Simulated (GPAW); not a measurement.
# Calculated records

Zn K-edge XANES of zinc-blende (ZnS)₁₋ₓ(ZnSe)ₓ at x = 0. Symmetry: F-43m, No. 216, cubic system. Conventional cell: a = 5.410 Å, b = 5.410 Å, c = 5.410 Å, α = 90.00°, β = 90.00°, γ = 90.00°. Nearest to Zn lie 4 S at 2.34 Å. Nearest to S lie 4 Zn at 2.34 Å. 16-atom zinc-blende cell, 0 of 8 S sites taken by Se at random, lattice constants typed for the ends and interpolated (Vegard). Farther neighbours and most contacts between anions are not listed. The calculation used X-ray absorption from dipole matrix elements to empty bands, plane-wave PAW PBE (and 1 further level or step) in GPAW 26.7.0, with absorber element Zn, edge K, core hole XCH, cutoff 400 eV, 3×3×3 k-mesh, smearing width 0.04 eV, charge keyword -1 e, hole distance 7.651 Å, k mesh spectrum 4×4×4, empty bands 162, core width tabulated 1.67 eV in one of its runs. The absorber and edge are Zn K, atom 1 of the ground-state input (counted from 1), the surroundings are 4 S at 2.34 Å (tetrahedral) and the highest intensity below 24 eV is 4.8 eV above the zero, height 2.01. The photon energy of the zero, with the added terms is 9661.9 eV (raw 9692.8 eV; uncertain by a few eV). It took 5 runs, 4.8 min in all on 4 MPI ranks of Intel Xeon at 2.80GHz (Skylake/Cascade Lake), shared host (the runs of this entry). The Zn K edge of atom 1, with 4 S at 2.34 Å (tetrahedral), has its highest intensity of the first 24 eV at 4.8 eV above the zero, near 9667 eV in photon energy (uncertain by a few eV), 2.0 times the mean level of the first 20 eV (Gaussian full width 1.67 eV up to 4 eV, rising linearly to 3.5 eV at 25 eV). The script folds with a Gaussian, whereas the core hole's own line is a Lorentzian, so the onset is too steep and the first peak too high.

[Hosts, paths, dates, database ids (printed as entryN), source tags and the programs' standing remarks are cut or masked in the printed files.]

[Lists of maxima count a maximum above −3 eV only where it reaches 4 % of the highest in the window and stands out from its surroundings by 2 % of it (1.5 % where it reaches 55 %); shoulders and weaker maxima are passed over, and of the rest the first, up to two pre-edge ones and the few strongest are named.]
